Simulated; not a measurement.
# HfSeS (2H monolayer (Janus)): the gap up the ladder of methods

Aim: the gap of HfSeS (2H monolayer (Janus)) at several levels of theory on one structure, with the time that each takes.

Calculated with an electronic-structure code; density functionals, hybrids and G0W0, plane waves, PAW.

### Step 1. The structure

The cell holds 3 atoms: 1 Hf, 1 S and 1 Se. Its edges and angles: a = 3.612 Å, b = 3.612 Å, c = 29.700 Å, α = 90.0°, β = 90.0°, γ = 120.0°. Vacuum lies along c.

As a file:

```cif
data_structure
_symmetry_space_group_name_H-M 'P 1'
_symmetry_Int_Tables_number 1
_cell_length_a 3.6118
_cell_length_b 3.6118
_cell_length_c 29.7000
_cell_angle_alpha 90.000
_cell_angle_beta 90.000
_cell_angle_gamma 120.000
_cell_volume 335.53
loop_
_atom_site_label
_atom_site_type_symbol
_atom_site_fract_x
_atom_site_fract_y
_atom_site_fract_z
_atom_site_occupancy
Hf1 Hf 0.33333 0.66667 0.50392 1
S2 S 0.66667 0.33333 0.55456 1
Se3 Se 0.66667 0.33333 0.44544 1
```

The structure was relaxed with PBE. The runs that relaxed it are not among those shown. Spin-orbit coupling is left out unless a step names it. The default PAW set here is soft_2. Its files were made with PBE. The Coulomb interaction is cut off across the vacuum.

### Step 2. PBE on the 6×6×1 mesh

Levels along a band path, at the cheap level, show where the edges lie and whether the meshes to come will hold them.

This step: DFT, PBE, plane waves, PAW.

File input.yaml:

```yaml
crystal:
  lattice:
    - [3.6118095784, 0.0, 0.0]
    - [-1.8059047892, 3.1279188485, 0.0]
    - [0.0, 0.0, 29.7]
  atoms:
    - { symbol: Hf, position: [0.3333333333, 0.6666666667, 0.5039189621] }
    - { symbol: S, position: [0.6666666667, 0.3333333333, 0.5545646135] }
    - { symbol: Se, position: [0.6666666667, 0.3333333333, 0.4454353865] }
  periodic: [true, true, false]
kpoints:
  mp_grid: { grid: [6, 6, 1] }
  band_path:
    path:
      - [0, 0, 0]
      - [0.5, 0, 0]
      - [0.3333333333333, 0.3333333333333, 0]
      - [0, 0, 0]
    npoints: 10
hamiltonian:
  xc: pbe
scf:
  occupations: { method: fermi_dirac, width: 0.02 }
  n_extra_bands: 5
output:
  eigenvalues: true
  write_density: true
  write_potential: true
  elf: true
  volumetric_format: npy
```

On the command line:

```console
$ dft run input.yaml --threads 8 --pin off --max-ram 13824MiB --backend cpu --events-out ev --progress --plain --runs-dir out
```

Numbers of over 12 decimals in the logs are rounded to 6 here.

The program printed:

```text
scf.n_extra_bands = 5 over 24 filled bands (N_el = 48.0): the run solves 29 bands
Engine: dft, aarch64-unknown-linux-gnu
Pseudopotentials: kind: paw
Pseudopotential: Hf, paw, valence charge 26, recommended cutoff 420 eV (normal), Hf.paw
Pseudopotential: S, paw, valence charge 6, recommended cutoff 420 eV (normal), S.paw
Pseudopotential: Se, paw, valence charge 16, recommended cutoff 420 eV (normal), Se.paw
Functional definition: PBE
  parameter kappa = 0.804
  parameter beta = 0.066725
  exchange = pbe_x(kappa = kappa, mu = beta*pi^2/3)
  correlation = pbe_c(beta = beta)
Crystal: 3 atoms, lattice volume = 335.534 Å³
Basis set: ecut = 420 eV, 6435 PW (Γ)
Bands: 29, of which v1, the nominal top of the filled ones, is band 24 counted from 1 (23 counted from 0)
Symmetry: 6 space group operations
Space group: P3m1 (ITA 156), of the structure as read, at distance tolerance 6.9e-5 Å
k-points: 7 of 36 (time reversal used)
Non-local potential: Hf, projectors of the file, l = 0: 3, l = 1: 2, l = 2: 2, l = 3: 3
Non-local potential: S, projectors of the file, l = 0: 2, l = 1: 2, l = 2: 2
Non-local potential: Se, projectors of the file, l = 0: 2, l = 1: 2, l = 2: 3, l = 3: 1
PAW form: soft (Blöchl's): semilocal exchange-correlation on the pseudo side does not see the compensation charge
PAW one-centre angular grid: Hf, 590 points (default); XC on 64 Gauss nodes
PAW one-centre angular grid: S, 110 points (default); XC on 64 Gauss nodes
PAW one-centre angular grid: Se, 590 points (default); XC on 64 Gauss nodes
Initial density: superposition of atomic densities (neutral atoms: chi_scale 0, normalization atom), corrected by the library's trained network
Initial wavefunctions: pseudopotential atomic-orbital guess
Functional: x = pbe(κ = 0.804, μ = 0.219515), c = pbe(β = 0.066725)
SCF iter   1: F=—  HF=-22096.283901 eV  |F-HF|=—  |Δ(HF+E_count)|=         —  Δρ=1.83e-3  dr2=3.70e-2  ethr=1.77e-3  ⟨swp⟩=14.0  Hψ=1310  notcnv=0
preconditioner: auto → Resta (q_TF=auto, 1.973 Å⁻¹)  ε∞=1.9  [insulator: Δε(μ)=1.062 eV  Ē_g=11.841 eV  σ=0.020 eV  W_gap=1.00  n_scr=18 (ndim 8)  ℏωp=11.1 eV  f_vac=0.773  D(μ)=0.00/eV (n_scr^D=0)  ε∞_Penn≈1.9  vacuum switching on, ρ_ref=1.0e-2 e/Å³]
SCF iter   2: F=—  HF=-22096.299597 eV  |F-HF|=—  |Δ(HF+E_count)|=   1.57e-2  Δρ=2.07e-3  dr2=1.30e-1  ethr=7.70e-5  ⟨swp⟩=4.9  Hψ=547  notcnv=0  defer=6
SCF iter   3: F=—  HF=-22096.288569 eV  |F-HF|=—  |Δ(HF+E_count)|=   1.10e-2  Δρ=7.96e-4  dr2=3.13e-3  ethr=7.70e-5  ⟨swp⟩=3.7  Hψ=309  notcnv=0  defer=6
SCF iter   4: F=—  HF=-22096.290475 eV  |F-HF|=—  |Δ(HF+E_count)|=   1.91e-3  Δρ=3.74e-4  dr2=1.80e-3  ethr=6.53e-6  ⟨swp⟩=3.4  Hψ=472  notcnv=0  defer=6
SCF iter   5: F=—  HF=-22096.290215 eV  |F-HF|=—  |Δ(HF+E_count)|=   2.60e-4  Δρ=1.10e-4  dr2=4.95e-5  ethr=3.76e-6  ⟨swp⟩=2.6  Hψ=281  notcnv=0  defer=6
SCF iter   6: F=—  HF=-22096.290194 eV  |F-HF|=—  |Δ(HF+E_count)|=   2.02e-5  Δρ=4.66e-5  dr2=8.15e-6  ethr=1.03e-7  ⟨swp⟩=3.1  Hψ=426  notcnv=0  defer=6
SCF iter   7: F=—  HF=-22096.290201 eV  |F-HF|=—  |Δ(HF+E_count)|=   6.67e-6  Δρ=1.47e-5  dr2=1.54e-6  ethr=1.70e-8  ⟨swp⟩=3.0  Hψ=392  notcnv=0  defer=6
SCF iter   8: F=—  HF=-22096.290201 eV  |F-HF|=—  |Δ(HF+E_count)|=   1.53e-7  Δρ=5.75e-6  dr2=1.88e-7  ethr=3.22e-9  ⟨swp⟩=3.4  Hψ=398  notcnv=0  defer=6
SCF iter   9: F=-22096.290201 eV  HF=-22096.290201 eV  |F-HF|=7.57e-10  |Δ(HF+E_count)|=   4.56e-8  Δρ=1.34e-6  dr2=7.98e-9  ethr=2.08e-10  ⟨swp⟩=11.0  Hψ=818  notcnv=0
SCF 1 converged in 9 iterations: F = -22096.290201 eV  dr2 = 7.98e-9
[...]
NSCF: frozen V_eff on 31 k-points
WARN: The output density's exchange-correlation potential varies sharply where the density is thin. Do not read a vacuum level from v_tot or v_xc, or from such a field of the output density. On a cell that repeats whose density bears no net charge and no dipole along the vacuum's axis use v_es (v_loc + v_h of the components); under efield.dipole_correction with no amplitude use v_es + v_field, which holds any externa [...]
SCF converged after 9 iterations
Free energy (F): -22096.290201 eV
Harris-Foulkes:  -22096.290201 eV  (|F-HF|=7.57e-10)
Internal energy: -22096.290201 eV  (E = F + TS)
E sigma→0 (E₀):  -22096.290201 eV
Fermi energy:    -6.077145 eV
--- Per-component energies (eV) ---
  E_band       = -1312.381174
  E_kinetic    = 646.080065
  E_local      = -120636.297873  (includes V_loc(G=0)·N_el)
  E_nonlocal   = -1811.715300
  E_hartree    = 59650.237733
  E_xc         = -500.795706
  E_vxc        = -451.011814  (∫ρ·V_xc dr)
  E_paw        = -9437.845589  (= ΣΔE_a)
  E_vpaw       = 1640.082826  (= ΣTr[D̂ρ^β])
  E_aug_tail   = -0.000572  (compensation charges beyond the density's cutoff)
  E_ewald      = 49994.047040
  E_smearing   = -0.000000  (= −TS)
  E_closure    = 0.000000  (closes the sum)
  Σ components = -22096.290201   (vs F -22096.290201, Δ=0.00e0)
--- Band table (eV; the first three rows and the last of 7) ---
  k-point 0: bands = [... 20 lower, -8.1646, -6.9619, -6.5833, -6.5833, -3.9804, -2.4676, -2.4676, -2.3292, ... 1 higher]
  k-point 1: bands = [... 20 lower, -8.0901, -7.6680, -6.8753, -6.6885, -4.5701, -2.6706, -2.5046, -2.2704, ... 1 higher]
  k-point 2: bands = [... 20 lower, -8.9344, -8.2382, -6.9844, -6.8510, -5.4881, -2.3697, -2.2662, -1.6838, ... 1 higher]
  k-point 6: bands = [... 20 lower, -9.1562, -8.9633, -8.1812, -7.0395, -4.7233, -3.2627, -1.2034, -1.0668, ... 1 higher]
```

Elapsed: 2.9 s, on 8 threads of Arm Neoverse V1, shared host; peak memory 0.82 GiB; 21 s of CPU time.

This step gave:

| Quantity | Value |
| --- | --- |
| filled bands | 24 |
| gap | 0.9805 eV |
| valence top at | k = (0.100, 0.100, 0.000) |
| conduction bottom at | k = (0.400, 0.000, 0.000) |
| least direct gap | 1.292 eV |
| cell height | 29.70 Å |
| thickness between outer atoms | 3.241 Å |
| ionisation potential (top face) | 6.545 eV |
| electron affinity (top face) | 5.564 eV |

The gap is indirect, with the least direct gap 0.31 eV higher.

### Step 3. PBE+SOC on the 9×9×1 mesh

Spin-orbit coupling can split or shift the edges; a non-collinear run measures by how much.

This step: DFT, PBE with spin-orbit coupling, plane waves, PAW.

input.yaml, the sections that differ from step 2:

```yaml
kpoints:
  mp_grid: { grid: [9, 9, 1] }
  band_path:
    path:
      - [0, 0, 0]
      - [0.5, 0, 0]
      - [0.3333333333333, 0.3333333333333, 0]
      - [0, 0, 0]
    npoints: 10
scf:
  occupations: { method: fermi_dirac, width: 0.02 }
  n_extra_bands: 10
magnetization:
  noncollinear: true
  spin_orbit: true
output:
  eigenvalues: true
# crystal, hamiltonian: as in step 2
```

The program printed:

```text
[...]
non-collinear run that drives no moment, with spin-orbit: no starting moment large enough to seed its density (crystal.atoms[].spin), no starting occupations that ask for one, no magnetisation constraint and no magnetic field, so the semilocal B_xc is pinned to zero
Crystal: 3 atoms, lattice volume = 335.534 Å³
Basis set: ecut = 420 eV, 6435 PW (Γ)
Bands: 58, of which v1, the nominal top of the filled ones, is band 48 counted from 1 (47 counted from 0)
Symmetry: 6 space group operations + 6 with time reversal
[...]
k-points: 12 of 81 (time reversal used)
Projection manifold: j_resolved (fully-relativistic pseudo-atomic orbitals)
[...]
SCF iter   1: F=—  HF=-22115.863268 eV  |F-HF|=—  |Δ(HF+E_count)|=         —  Δρ=2.24e-2  dr2=2.93e0  dr2_m=0.00e0 (ungated)  ethr=3.10e-3  |M|=0.00e0 ∫|m|=0.00e0 μB  |m|>n=0.0e0 m-floor=0.0e0 τ_xc=0.0e0  β_m=0.30  ⟨swp⟩=10.6  Hψ=4202  notcnv=0
[...]
NSCF: frozen V_eff on 31 k-points
SCF converged after 10 iterations
Magnetization: |M| = 0.0000 μB,  M = (+0.0000, +0.0000, +0.0000) μB
Absolute magnetization: 0.0000 μB (∫|m|)
  site 0: m = (+0.0000, +0.0000, +0.0000) μB, |m| = 0.0000 μB  (R = 1.06 Å)
  site 1: m = (+0.0000, +0.0000, +0.0000) μB, |m| = 0.0000 μB  (R = 1.06 Å)
  site 2: m = (+0.0000, +0.0000, +0.0000) μB, |m| = 0.0000 μB  (R = 1.12 Å)
Free energy (F): -22115.099195 eV
[...]
Internal energy: -22115.099195 eV  (E = F + TS)
E sigma→0 (E₀):  -22115.099195 eV
Fermi energy:    -6.031491 eV
[...]
--- Band table (eV; the first three rows and the last of 12) ---
  k-point 0: bands = [... 44 lower, -6.6420, -6.6420, -6.4835, -6.4835, -3.9698, -3.9698, -2.5449, -2.5449, ... 6 higher]
  k-point 1: bands = [... 44 lower, -6.8559, -6.7368, -6.5969, -6.5787, -4.2388, -4.2349, -2.7226, -2.6078, ... 6 higher]
  k-point 2: bands = [... 44 lower, -7.0245, -7.0117, -6.7119, -6.6973, -4.9234, -4.9158, -2.7152, -2.5505, ... 6 higher]
  k-point 11: bands = [... 44 lower, -8.2608, -8.0913, -7.0553, -7.0212, -4.8472, -4.5595, -3.2543, -3.2516, ... 6 higher]
```

It took 23 s on 8 threads; peak memory 2.8 GiB.

This step gave:

```
filled bands                    : 48
gap                             : 0.9090 eV
valence top at                  : Γ
conduction bottom at            : k = (0.400, 0.000, 0.000)
least direct gap                : 1.203 eV
cell height                     : 29.70 Å
thickness between outer atoms   : 3.241 Å
ionisation potential (top face) : 6.469 eV
electron affinity (top face)    : 5.560 eV
```

The gap stands −0.07 eV against PBE.

### Step 4. HSE06 on the 6×6×1 mesh

The screened hybrid is the usual rung above semilocal functionals: a quarter of exact exchange, cut off beyond a few ångström.

This step: DFT, HSE06, plane waves, PAW.

input.yaml, the sections that differ from step 3:

```yaml
kpoints:
  mp_grid: { grid: [6, 6, 1] }
  band_path:
    path:
      - [0.0, 0.0, 0.0]
      - [0.5, 0.0, 0.0]
      - [0.3333333333, 0.3333333333, 0.0]
      - [0.1, 0.1, 0.0]
      - [0.4, 0.0, 0.0]
    npoints: 1
hamiltonian:
  xc: hse06
scf:
  occupations: { method: fixed }
  n_extra_bands: 5
  convergence: { dr2_threshold: 1.0e-10 }
# crystal, output: as in step 3
# magnetization: removed
```

The program printed:

```text
[...]
davidson cushion auto → on  (no smearing: the cushion is to keep the highest requested band from converging to the state above it; pin scf.eigensolver.cushion to override)
Crystal: 3 atoms, lattice volume = 335.534 Å³
Basis set: ecut = 420 eV, 6435 PW (Γ)
Bands: 29, of which v1, the nominal top of the filled ones, is band 24 counted from 1 (23 counted from 0)
Symmetry: 6 space group operations
[...]
k-points: 7 of 36 (time reversal used)
[...]
k-point 0: bands = [... 20 lower, -8.9700, -7.6722, -7.1916, -7.1916, -3.6305, -2.2034, -2.2034, -1.9926, ... 1 higher]
  k-point 1: bands = [... 20 lower, -8.9102, -8.4080, -7.5143, -7.3821, -4.2984, -2.3777, -2.1375, -1.9222, ... 1 higher]
  k-point 2: bands = [... 20 lower, -9.8372, -9.0955, -7.6684, -7.5646, -5.3406, -1.9485, -1.8703, -1.2939, ... 1 higher]
  k-point 6: bands = [... 20 lower, -10.0740, -9.9066, -9.0238, -7.7808, -4.5097, -2.8421, -0.8328, -0.5597, ... 1 higher]
  the weakly bound empty levels are not read free of the cell's end (exact_exchange)
[key lines of the parts left out:]
Free energy (F): -22098.881534 eV
Fermi energy:    -7.191552 eV
```

Elapsed: 57 s, on 8 threads; peak memory 5 GiB.

Numbers from this step:

```
gap                             : 1.703 eV
valence top at                  : Γ
conduction bottom at            : M
least direct gap                : 2.120 eV
ionisation potential (top face) : 7.157 eV
electron affinity (top face)    : 5.455 eV
```

The gap stands +0.72 eV against PBE.

### Step 5. PBE0 on the 6×6×1 mesh

PBE0 differs from HSE06 by long-range exchange, so the pair shows what that tail is worth.

This step: DFT, PBE0, plane waves, PAW.

input.yaml: that of step 4 with these lines changed.

```diff
@@ -21,3 +21,3 @@
 hamiltonian:
-  xc: hse06
+  xc: pbe0
 scf:
@@ -25,4 +25,7 @@
   n_extra_bands: 5
-  convergence: { dr2_threshold: 1.0e-10 }
 output:
   eigenvalues: true
+  write_density: true
+  write_potential: true
+  elf: true
+  volumetric_format: npy
```

The program printed:

```text
[...]
Crystal: 3 atoms, lattice volume = 335.534 Å³
Basis set: ecut = 420 eV, 6435 PW (Γ)
Bands: 29, of which v1, the nominal top of the filled ones, is band 24 counted from 1 (23 counted from 0)
Symmetry: 6 space group operations
[...]
k-points: 7 of 36 (time reversal used)
[...]
SCF iter   1: F=—  HF=-22096.283253 eV  |F-HF|=—  |Δ(HF+E_count)|=         —  Δρ=1.88e-3  dr2=3.65e-2  ethr=1.77e-3  ⟨swp⟩=6.9  Hψ=884  notcnv=0
[...]
k-point 0: bands = [... 20 lower, -9.3609, -8.0502, -7.5498, -7.5498, -3.2652, -1.8470, -1.8470, -1.6681, ... 1 higher]
  k-point 1: bands = [... 20 lower, -9.2985, -8.7938, -7.8810, -7.7515, -3.9379, -2.0230, -1.7644, -1.5599, ... 1 higher]
  k-point 2: bands = [... 20 lower, -10.2425, -9.4871, -8.0331, -7.9435, -5.0011, -1.5759, -1.5043, -0.9261, ... 1 higher]
  k-point 6: bands = [... 20 lower, -10.4875, -10.3064, -9.4197, -8.1669, -4.1441, -2.4730, -0.4639, -0.1807, ... 1 higher]
  the weakly bound empty levels are not read free of the cell's end (exact_exchange)
[key lines of the parts left out:]
Free energy (F): -22096.698692 eV
Fermi energy:    -7.549784 eV
```

Wall time 56 s (8 threads); peak memory 5 GiB; 6.7 min of CPU time.

This step gave:

```yaml
gap: 2.391 eV
valence_top_at: Γ
conduction_bottom_at: M
least_direct_gap: 2.814 eV
ionisation_potential_top_face: 7.517 eV
electron_affinity_top_face: 5.126 eV
```

The gap stands +1.41 eV against PBE.

[end of part 1 of 2]

[Paths, hosts, dates, memory and timing lines, banners, echoed tables and standing remarks are left out of the program output.]

[Logs are printed without paths, hosts, clocks, repeated set-up lines and the standing remarks that a program may print on its own settings, such as how far it seeks lower states.]

[Runs of the session that timed out or met a known fault of the program may be left out.]

[Cells called generated may have been cut or substituted from an entry of the Crystallography Open Database or the Materials Project.]

[Hosts, paths, dates, database ids (printed as entryN), source tags and the programs' standing remarks are cut or masked in the printed files.]
